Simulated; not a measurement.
Entries from a set of simulations; values are calculated unless marked as measured.

**Simulated STM of C4H4S on 1T-SnS2, hollow site**

The cell holds 36 atoms: 19 S, 9 Sn, 4 C and 4 H. Its edges and angles: a = 11.100 Å, b = 11.100 Å, c = 21.915 Å, α = 90.0°, β = 90.0°, γ = 120.0°. Vacuum lies along c.

```
method                                                                : plane-wave DFT, PBE-D3(BJ), built-in PAW; Tersoff-Hamann images (and 1 further level or step)
program                                                               : unnamed code
settings of one run                                                   : cutoff 600 eV, 6×6×1 k-mesh, Fermi-Dirac occupations, smearing width 0.05 eV, surface C4H4S on 1T-SnS2, hollow site, biases (-1.2, -2, -2.8, 1.2, 2, 2.8) V, heights (3, 4.5) Å, PAW set soft 2
cost                                                                  : 4 runs, 64 min in all on 4 threads of Arm Neoverse V1, shared host (the runs of this entry)
notes                                                                 : The program’s warnings: slots ram shed and xc potential rough in thin density. The in-plane cell was held at the value typed in, not relaxed, and the relaxation gained so much energy that the layers are far from their start; the cell may be too small for them. Spin-orbit coupling is left out, which matters for the bands of elements this heavy.
filled states, sample bias -2 V, setpoint the mean density at 4.5 Å   : corrugation 3.1 Å, highest over S
filled states, sample bias -2.8 V, setpoint the mean density at 4.5 Å : corrugation 3.1 Å, highest over S
empty states, sample bias +1.2 V, setpoint the mean density at 4.5 Å  : corrugation 2.9 Å, highest over S
empty states, sample bias +2 V, setpoint the mean density at 3 Å      : corrugation 2.0 Å, highest over S
empty states, sample bias +2 V, setpoint the mean density at 4.5 Å    : corrugation 1.6 Å, highest over S
empty states, sample bias +2.8 V, setpoint the mean density at 3 Å    : corrugation 2.0 Å, highest over S
empty states, sample bias +2.8 V, setpoint the mean density at 4.5 Å  : corrugation 1.6 Å, highest over S
```

The bright spots lie over S in the filled states and over S in the empty states, with corrugations from 1.6 to 3.1 Å. Atoms moved by up to 2.1 Å in the relaxation, so the end structure is to be read from its coordinates and not from the name.

[Logs are printed without paths, hosts, clocks, repeated set-up lines and the standing remarks that a program may print on its own settings, such as how far it seeks lower states.]

[Hosts, paths, dates, database ids (printed as entryN), source tags and the programs' standing remarks are cut or masked in the printed files.]
